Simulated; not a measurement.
# NiO (Fm-3m): from the cell to its phonons, part 2 of 3

How does NiO (Fm-3m) vibrate, and is this structure a minimum?

DFT PBEsol, scalar-relativistic, plane waves, PAW.

So far. Step 3 (A magnetic order at the starting cell, 4 atoms): At this level the gap is 0.74 eV on the k-mesh of the self-consistent run, which can miss the band edges. The cell carries a net spin moment of 0.00 μB and an absolute one of 2.90 μB, so the moments cancel. Step 5 (The orders compared): The start carried on is the antiferromagnetic, q = (0.5, 0.5, 0.5) one.

## (6) Relaxation

The cell and atoms are relaxed, since residual forces and stress would shift the frequencies.

input.yaml reads:

```yaml
crystal:
  lattice:
    - [2.0859016414, 0.0, -2.0859016414]
    - [2.0859016414, -2.0859016414, 0.0]
    - [-2.0859016414, -2.0859016414, -4.1718032828]
  atoms:
    - { symbol: Ni, position: [0.0, 0.5, 0.5], spin: -1.44 }
    - { symbol: Ni, position: [0.0, 0.0, 0.0], spin: 1.44 }
    - { symbol: O, position: [0.5, 0.25, 0.75] }
    - { symbol: O, position: [0.5, 0.75, 0.25] }
kpoints:
  mp_grid: { grid: [12, 12, 12] }
hamiltonian:
  xc: pbesol
scf:
  occupations: { method: gaussian, width: 0.02 }
output:
  forces: true
  stress: true
  eigenvalues: true
  populations: true
  write_density: true
  write_potential: true
  elf: true
  volumetric_format: npy
magnetization:
  spin_polarized: true
relax:
  adjacent_minimum: "off"
  f_tol: 0.005
  max_steps: 80
  cell: { stress_tol: 0.05 }
```

Command:

```sh
dft run input.yaml --threads 4 --pin off --max-ram 7168MiB --backend cpu --events-out ev --progress --plain --runs-dir out
```

Numbers of over 12 decimals in the logs are rounded to 6 here.

Log:

```text
[...]
Crystal: 4 atoms, lattice volume = 36.303 Å³
Basis set: ecut = 420 eV, 683 PW (Γ), exchange–correlation on 40×40×72 points (8 copies of the dense FFT grid, shifted against one another)
Bands: 31, of which v1, the nominal top of the filled ones, is band 24 counted from 1 (23 counted from 0)
Symmetry: 12 space group operations
[...]
k-points: 189 of 1728
[...]
Starting moments: Σ|m| = 2.88 μB on 2 of 4 sites
[...]
SCF iter   1: F=—  HF=-12727.059553 eV  |F-HF|=—  |Δ(HF+E_count)|=         —  Δρ=1.23e-1 (↑1.23e-1 ↓1.23e-1)  dr2=1.38e1  dr2_m=3.92e-1  M=0.000 μB ∫|m|=2.440 μB  β_m=0.30  ethr=3.10e-3  ⟨swp⟩=5.1  Hψ=21202  notcnv=0
[...]
SCF iter  10: F=-12729.045646 eV  HF=-12729.045646 eV  |F-HF|=2.09e-10  |Δ(HF+E_count)|=   6.16e-6  Δρ=2.58e-6 (↑2.58e-6 ↓2.58e-6)  dr2=9.94e-10  dr2_m=1.86e-9  M=0.000 μB ∫|m|=2.905 μB  ethr=1.55e-10  ⟨swp⟩=11.7  Hψ=43210  notcnv=0
SCF 1 converged in 10 iterations: F = -12729.045646 eV  dr2 = 9.94e-10
[...]
relax step   1: F+E_penalty+E_count = -12729.04564640 eV  Δ(F+E_penalty+E_count) = +0.000e0 eV  max|allowed force component| = 4.497e-29 eV/Å  Δτ_max = 0.0000 Å  P = -7.696 GPa  Ω = 36.303 Å³  (10 SCF iters, dr2 threshold 1.00e-7 eV, accepted)
Crystal: 4 atoms, lattice volume = 35.632 Å³
Basis set: ecut = 420 eV, 681 PW (Γ), exchange–correlation on 40×40×72 points (8 copies of the dense FFT grid, shifted against one another)
[...]
SCF iter   9: F=-12729.073784 eV  HF=-12729.073784 eV  |F-HF|=1.36e-9  |Δ(HF+E_count)|=   2.51e-9  Δρ=1.71e-6 (↑1.71e-6 ↓1.71e-6)  dr2=1.75e-9  dr2_m=5.06e-10  M=0.000 μB ∫|m|=2.883 μB  ethr=1.53e-12  ⟨swp⟩=5.1  Hψ=31447  notcnv=0
SCF 2 converged in 9 iterations: F = -12729.073784 eV  dr2 = 1.75e-9
relax step   2: F+E_penalty+E_count = -12729.07378441 eV  Δ(F+E_penalty+E_count) = -2.814e-2 eV  max|allowed force component| = 3.810e-29 eV/Å  Δτ_max = 0.0000 Å  P = -3.932 GPa  Ω = 35.632 Å³  energy of the carried Pulay correction = +3.193e-3 eV  (9 SCF iters, dr2 threshold 4.00e-7 eV, accepted)
Crystal: 4 atoms, lattice volume = 34.953 Å³
Basis set: ecut = 420 eV, 675 PW (Γ), exchange–correlation on 40×40×72 points (8 copies of the dense FFT grid, shifted against one another)
[...]
SCF iter   9: F=-12729.085202 eV  HF=-12729.085202 eV  |F-HF|=4.26e-10  |Δ(HF+E_count)|=   8.69e-9  Δρ=1.06e-6 (↑1.06e-6 ↓1.06e-6)  dr2=5.80e-10  dr2_m=2.04e-10  M=0.000 μB ∫|m|=2.859 μB  ethr=1.14e-11  ⟨swp⟩=5.3  Hψ=33469  notcnv=0
SCF 3 converged in 9 iterations: F = -12729.085202 eV  dr2 = 5.80e-10
relax step   3: F+E_penalty+E_count = -12729.08520207 eV  Δ(F+E_penalty+E_count) = -1.142e-2 eV  max|allowed force component| = 4.680e-29 eV/Å  Δτ_max = 0.0000 Å  P = +0.268 GPa  Ω = 34.953 Å³  energy of the carried Pulay correction = +6.481e-3 eV  (9 SCF iters, dr2 threshold 4.00e-7 eV, accepted)
[...]
relax step   4: F+E_penalty+E_count = -12729.08503690 eV  Δ(F+E_penalty+E_count) = +1.652e-4 eV  max|allowed force component| = 5.113e-29 eV/Å  Δτ_max = 0.0000 Å  P = -0.004 GPa  Ω = 34.995 Å³  energy of the carried Pulay correction = +6.278e-3 eV  (7 SCF iters, dr2 threshold 2.20e-7 eV, accepted)
[...]
relax step   5: F+E_penalty+E_count = -12729.07973965 eV  Δ(F+E_penalty+E_count) = +5.297e-3 eV  max|allowed force component| = 1.912e-29 eV/Å  Δτ_max = 0.0000 Å  P = -0.223 GPa  Ω = 34.995 Å³  stress off target by 2.44e-1 GPa  SCF on the basis re-selected at this cell (its energy is not comparable with the rows above)  (10 SCF iters)
[...]
relax step   6: F+E_penalty+E_count = -12729.07993120 eV  Δ(F+E_penalty+E_count) = -1.915e-4 eV  max|allowed force component| = 5.121e-29 eV/Å  Δτ_max = 0.0000 Å  P = -0.004 GPa  Ω = 34.961 Å³  energy of the carried Pulay correction = +1.668e-4 eV  (7 SCF iters, dr2 threshold 1.49e-7 eV, accepted)
[...]
SCF iter   7: F=-12729.079775 eV  HF=-12729.079775 eV  |F-HF|=0.00e0  |Δ(HF+E_count)|=  2.55e-11  Δρ=3.75e-8 (↑3.75e-8 ↓3.75e-8)  dr2=3.37e-13  dr2_m=2.08e-13  M=0.000 μB ∫|m|=2.859 μB  ethr=1.00e-12  ⟨swp⟩=4.1  Hψ=24006  notcnv=0
SCF 7 converged in 7 iterations: F = -12729.079775 eV  dr2 = 3.37e-13
relax step   7: F+E_penalty+E_count = -12729.07977529 eV  Δ(F+E_penalty+E_count) = +1.559e-4 eV  max|allowed force component| = 2.092e-29 eV/Å  Δτ_max = 0.0000 Å  P = -0.007 GPa  Ω = 34.961 Å³  stress off target by 1.48e-2 GPa  SCF on the basis re-selected at this cell (its energy is not comparable with the rows above)  (7 SCF iters)
[...]
SCF converged after 7 iterations
Magnetization: 0.0000 μB (24.0000 up, 24.0000 down)
Absolute magnetization: 2.8585 μB (∫|ρ↑−ρ↓|, with the PAW one-centre terms)
[...]
Per-site moments (μB) at R_I (Å): [(-1.289041, 0.849718), (1.289041, 0.849718), (-9.705421150324545e-18, 0.849718), (-4.801775950415929e-19, 0.849718)]
Free energy (F): -12729.079775 eV
[...]
Internal energy: -12729.079775 eV  (E = F + TS)
E sigma→0 (E₀):  -12729.079775 eV
Fermi energy:    15.076525 eV
[...]
--- Stress (GPa, compression-positive) ---
       -0.006784      -0.004028      -0.004028
       -0.004028      -0.006784      -0.004028
       -0.004028      -0.004028      -0.006784
  P = ⅓ Tr σ = -0.0068 GPa (-0.068 kbar)
--- Band table (eV; the first three rows and the last of 378) ---
  k-point 0 ↑: bands = [... 20 lower, 13.0673, 14.0751, 14.0751, 14.4110, 16.7158, 16.7158, 16.9312, 20.6429, ... 3 higher]
  k-point 1 ↑: bands = [... 20 lower, 13.2196, 14.0662, 14.0662, 14.3858, 16.6840, 16.6840, 17.0685, 20.6508, ... 3 higher]
  k-point 2 ↑: bands = [... 20 lower, 13.5297, 14.0458, 14.0458, 14.3157, 16.5922, 16.5922, 17.4387, 20.6526, ... 3 higher]
  k-point 188 ↓: bands = [... 20 lower, 14.1419, 14.2201, 14.4692, 14.5280, 16.0751, 16.2351, 24.2168, 24.3266, ... 3 higher]
--- Relaxed structure (5 steps of the walk, 5 accepted, 2 SCFs on fresh bases) ---
  F+E_penalty+E_count = -12729.07977529 eV   max|allowed force component| = 2.092e-29 eV/Å   (the final SCF, on the basis selected at the relaxed cell)
  cell:  # Å, volume = 34.9610 Å³
    - [2.066853, 8.673617379884035e-19, -2.066853]
    - [2.066853, -2.066853, 8.673617379884035e-19]
    - [-2.039041, -2.039041, -4.105894]
  atoms:
    - { symbol: Ni, position: [-1.6653345369377348e-16, 0.5, 0.5] }
    - { symbol: Ni, position: [-1.6653345369377348e-16, 0.0, 0.0] }
    - { symbol: O, position: [0.500000, 0.250000, 0.750000] }
    - { symbol: O, position: [0.500000, 0.750000, 0.25] }
--- Löwdin populations: 4 sites ---
  site symbol       q [e]    m [muB]
     0     Ni     16.9929    -1.2580
     1     Ni     16.9929     1.2580
     2      O      6.8922     0.0000
     3      O      6.8922     0.0000
  spilling = 0.004789 (of n_electrons = 48.000000)
```

It took 39 s on 4 threads of Arm Neoverse V1, shared host; peak memory 0.59 GiB.

The steps of the relaxation:

| step | energy less that of the first step (eV) | largest force component (eV/Å) | pressure (GPa) | volume (Å³) |
| --- | --- | --- | --- | --- |
| 1 | 0.0000 | 0.0000 | -7.70 | 36.30 |
| 2 | -0.0281 | 0.0000 | -3.93 | 35.63 |
| 3 | -0.0396 | 0.0000 | 0.27 | 34.95 |
| 4 | -0.0394 | 0.0000 | 0.00 | 35.00 |
| 5* | -0.0341 | 0.0000 | -0.22 | 35.00 |
| 6 | -0.0343 | 0.0000 | 0.00 | 34.96 |
| 7* | -0.0341 | 0.0000 | -0.01 | 34.96 |

Relaxation steps marked * repeat the geometry before them on a plane-wave basis chosen anew for their cell, so energy and pressure can jump there.

The run keeps the 12 symmetry operations that it works with, so distortions that break them were not tested.

| cell as run | before | after | change |
| --- | --- | --- | --- |
| a (Å) | 2.950 | 2.923 | -0.9 % |
| b (Å) | 2.950 | 2.923 | -0.9 % |
| c (Å) | 5.109 | 5.017 | -1.8 % |
| β (°) | 73.22 | 73.06 | -0.2 % |
| volume (Å³/atom) | 9.08 | 8.74 | -3.7 % |

Numbers from this step:

| Item | Value |
| --- | --- |
| absolute magnetization | 2.858 μB |
| site moments | -1.289, 1.289, -9.71e-18, -4.80e-19 μB |
| pressure | -0.006784 GPa |
| gap on the k-mesh | 0.7497 eV |
| volume per atom | 8.740 Å³ |
| gap by spin | 0.7497, 0.7497 eV |
| direct gap on mesh | 0.9368 eV |

Spin density in the bc plane at fractional x = 0.500, with atoms of O within 0.2 Å of it.

Values in e/Å³, 24 rows by 15 columns, each cell a mean:
```
-0.01 -0.01 -0.01 -0.01 -0.01 -0.01 -0.01 -0.01 -0.01 -0.01 -0.01 -0.01 -0.01 -0.01 -0.01
-0.01 -0.01 -0.01  0.00  0.00  0.00 -0.01 -0.01 -0.01 -0.01 -0.01 -0.01 -0.01 -0.01 -0.01
-0.01 -0.01  0.01  0.03  0.04  0.02  0.00 -0.01 -0.01 -0.01  0.00  0.00 -0.01  0.00 -0.01
-0.01  0.00  0.04  0.10  0.13  0.08  0.02  0.00 -0.01 -0.01  0.00  0.00  0.00  0.00 -0.01
 0.00  0.01  0.05  0.13  0.17  0.10  0.03  0.00 -0.01  0.00  0.00  0.00  0.00  0.00  0.00
 0.00  0.00  0.00  0.00  0.01  0.01  0.00  0.00  0.00  0.00  0.00  0.00  0.00  0.00  0.00
 0.00 -0.01 -0.06 -0.14 -0.16 -0.09 -0.03  0.00  0.00  0.00  0.00  0.00  0.00  0.00  0.00
 0.01 -0.01 -0.05 -0.12 -0.13 -0.07 -0.02  0.00  0.01  0.00  0.00  0.00  0.00  0.00  0.01
 0.01  0.00 -0.01 -0.04 -0.04 -0.02  0.00  0.01  0.01  0.01  0.00  0.01  0.00  0.01  0.01
 0.01  0.01  0.00  0.00  0.00  0.00  0.01  0.01  0.01  0.01  0.01  0.01  0.01  0.01  0.01
 0.01  0.01  0.01  0.01  0.01  0.01  0.01  0.01  0.01  0.01  0.01  0.01  0.01  0.01  0.01
 0.01  0.01  0.01  0.01  0.01  0.01  0.01  0.01  0.01  0.01  0.01  0.01  0.01  0.01  0.01
 0.01  0.01  0.01  0.01  0.01  0.01  0.01  0.01  0.01  0.01  0.01  0.01  0.01  0.01  0.01
 0.01  0.01  0.01  0.01  0.01  0.01  0.01  0.01  0.01  0.01  0.00  0.00  0.00  0.00  0.01
 0.01  0.01  0.01  0.00  0.01  0.00  0.01  0.01  0.01  0.00 -0.02 -0.04 -0.03 -0.01  0.00
 0.01  0.01  0.00  0.00  0.00  0.00  0.01  0.01  0.00 -0.02 -0.07 -0.12 -0.11 -0.05 -0.01
 0.00  0.00  0.00  0.00  0.00  0.00  0.00  0.00  0.00 -0.03 -0.09 -0.16 -0.14 -0.06 -0.01
 0.00  0.00  0.00  0.00  0.00  0.00  0.00  0.00  0.00  0.00  0.00 -0.01 -0.01  0.00  0.00
 0.00  0.00  0.00  0.00  0.00  0.00  0.00 -0.01  0.00  0.03  0.10  0.16  0.13  0.05  0.01
-0.01 -0.01  0.00  0.00  0.00  0.00 -0.01 -0.01  0.00  0.02  0.08  0.13  0.11  0.04  0.00
-0.01 -0.01  0.00 -0.01  0.00  0.00 -0.01 -0.01 -0.01  0.00  0.03  0.04  0.03  0.01  0.00
-0.01 -0.01 -0.01 -0.01 -0.01 -0.01 -0.01 -0.01 -0.01 -0.01  0.00  0.00  0.00  0.00 -0.01
-0.01 -0.01 -0.01 -0.01 -0.01 -0.01 -0.01 -0.01 -0.01 -0.01 -0.01 -0.01 -0.01 -0.01 -0.01
-0.01 -0.01 -0.01 -0.01 -0.01 -0.01 -0.01 -0.01 -0.01 -0.01 -0.01 -0.01 -0.01 -0.01 -0.01
```
Columns run along b (2.9 Å), rows up along c (5.0 Å). Atoms in or near the plane, at fractional coordinates: O at (0.25, 0.75), O at (0.75, 0.25).

Electrostatic potential energy in the bc plane at fractional x = 0.500, with atoms of O within 0.2 Å of it. With pseudopotentials it is smooth inside the atoms' cores, unlike the true potential.

Values in eV, 24 rows by 15 columns, each cell a mean:
```
 16  16  16  15  15  16  16  16  16  16  15  15  15  15  16
 16  16  15  14  14  14  15  16  16  16  15  15  15  15  16
 16  14   6  -2  -3   1  10  15  16  16  15  15  15  15  16
 15   3 -14 -22 -24 -18  -6  10  15  16  16  16  16  16  16
 11 -10 -25 -31 -33 -29 -19   1  15  16  16  16  16  16  16
  8 -14 -28 -33 -33 -33 -22  -3  15  16  16  16  16  16  16
 10 -10 -25 -31 -32 -29 -20   1  15  16  16  16  16  16  16
 14   1 -14 -23 -24 -19  -7  10  15  16  16  16  16  16  16
 16  12   4  -3  -5   0   9  15  16  16  15  15  15  16  16
 16  16  15  13  13  14  15  16  16  16  15  15  15  15  16
 16  16  16  15  15  16  16  16  16  16  15  15  15  16  16
 16  16  16  16  16  16  16  16  16  16  16  16  16  16  16
 16  16  16  15  15  15  16  16  16  16  16  15  15  16  16
 16  16  15  15  15  15  15  16  16  15  15  14  14  15  16
 16  16  16  15  15  15  16  16  15  11   2  -3  -2   6  13
 14  16  16  16  16  16  16  15  11  -6 -19 -23 -22 -13   2
 10  16  16  16  16  16  16  15   1 -19 -29 -32 -31 -25 -10
  8  16  16  16  16  16  16  15  -3 -22 -33 -33 -33 -28 -14
 10  16  16  16  16  16  16  15   1 -19 -29 -33 -31 -25 -10
 14  16  16  16  16  16  16  15   9  -7 -19 -25 -23 -15   2
 16  16  16  15  15  15  16  16  15   9   0  -5  -3   5  13
 16  16  15  15  15  15  16  16  16  15  14  13  13  15  16
 16  16  15  15  15  15  16  16  16  16  16  15  15  16  16
 16  16  16  16  16  16  16  16  16  16  16  16  16  16  16
```
Columns run along b (2.9 Å; values clipped at the 3rd and 97th percentile), rows up along c (5.0 Å). Atoms in or near the plane, at fractional coordinates: O at (0.25, 0.75), O at (0.75, 0.25).

ELF of down spins in the bc plane at fractional x = 0.500, with atoms of O within 0.2 Å of it. It is the smooth field of the valence electrons, not physical close to the nuclei.

Ten even steps from '0' (0.08) to '9' (0.82):
```
011222100000000
135666421000000
478999852000001
799999985100003
899768996200014
998436997300015
898436997300015
899878996200014
699999984100002
368999852000001
135665420000000
001221100000000
000000000000000
000000000112210
100000002456653
310000025899986
620000148999999
841000269987899
851000379963489
951000379963489
841000269986799
730000158999999
410000025899987
100000012466653
000000000122211
000000000000000
```
Columns run along b (2.9 Å), rows up along c (5.0 Å). Atoms in or near the plane, at fractional coordinates: O at (0.25, 0.75), O at (0.75, 0.25).

In this step the volume went from 9.08 to 8.74 Å³/atom.

## (7) Relaxing to small forces for the phonons

Phonons need a cell at rest on their own settings, so the relaxation is repeated with tight tolerances on forces and stress, using the mesh and the filling of the phonon run that follows.

input.yaml, the sections that differ from step 6:

```yaml
crystal:
  lattice:
    - [2.0668527764, 0.0, -2.0668527764]
    - [2.0668527764, -2.0668527764, 0.0]
    - [-2.0390409449, -2.0390409449, -4.1058937214]
  atoms:
    - { symbol: Ni, position: [0.0, 0.5, 0.5], spin: -1.42 }
    - { symbol: Ni, position: [0.0, 0.0, 0.0], spin: 1.42 }
    - { symbol: O, position: [0.5, 0.25, 0.75] }
    - { symbol: O, position: [0.5, 0.75, 0.25] }
output:
  forces: true
  stress: true
  eigenvalues: true
  populations: true
relax:
  adjacent_minimum: "off"
  f_tol: 0.001
  max_steps: 60
  cell: { stress_tol: 0.01 }
# kpoints, hamiltonian, scf, magnetization: as in step 6
```

Log:

```text
[...]
Crystal: 4 atoms, lattice volume = 34.961 Å³
Basis set: ecut = 420 eV, 675 PW (Γ), exchange–correlation on 40×40×72 points (8 copies of the dense FFT grid, shifted against one another)
Bands: 31, of which v1, the nominal top of the filled ones, is band 24 counted from 1 (23 counted from 0)
Symmetry: 12 space group operations
[...]
- { symbol: Ni, position: [5.551115123125783e-17, 0.0, 0.0] }
    - { symbol: O, position: [0.500000, 0.25, 0.75] }
    - { symbol: O, position: [0.500000, 0.75, 0.25] }
--- Löwdin populations: 4 sites ---
  site symbol       q [e]    m [muB]
     0     Ni     16.9929    -1.2580
     1     Ni     16.9929     1.2580
     2      O      6.8922     0.0000
     3      O      6.8922     0.0000
  spilling = 0.004789 (of n_electrons = 48.000000)
[key lines of the parts left out:]
SCF converged after 9 iterations
Magnetization: 0.0000 μB (24.0000 up, 24.0000 down)
Free energy (F): -12729.079773 eV
Fermi energy:    15.076870 eV
P = ⅓ Tr σ = -0.0035 GPa (-0.035 kbar)
```

The job ended after 16 s (4 threads; peak memory 0.58 GiB).

Little changed from the start: no atom moved by 0.005 Å and no cell edge by 0.1 %.

This step gave:

- site moments: -1.289, 1.289, 5.06e-17, -2.88e-17 μB
- pressure: -0.003479 GPa
- direct gap on mesh: 0.9369 eV

The forces vanish by symmetry and the pressure is -0.003 GPa, within the tolerances set. The cell now holds 8.74 Å³/atom. Within 0.01 Å the structure now has space group R-3m, not the Fm-3m of the start.

[end of part 2 of 3]

[Logs are printed without paths, hosts, clocks, repeated set-up lines and the standing remarks that a program may print on its own settings, such as how far it seeks lower states.]

[Hosts, paths, dates, database ids (printed as entryN), source tags and the programs' standing remarks are cut or masked in the printed files.]
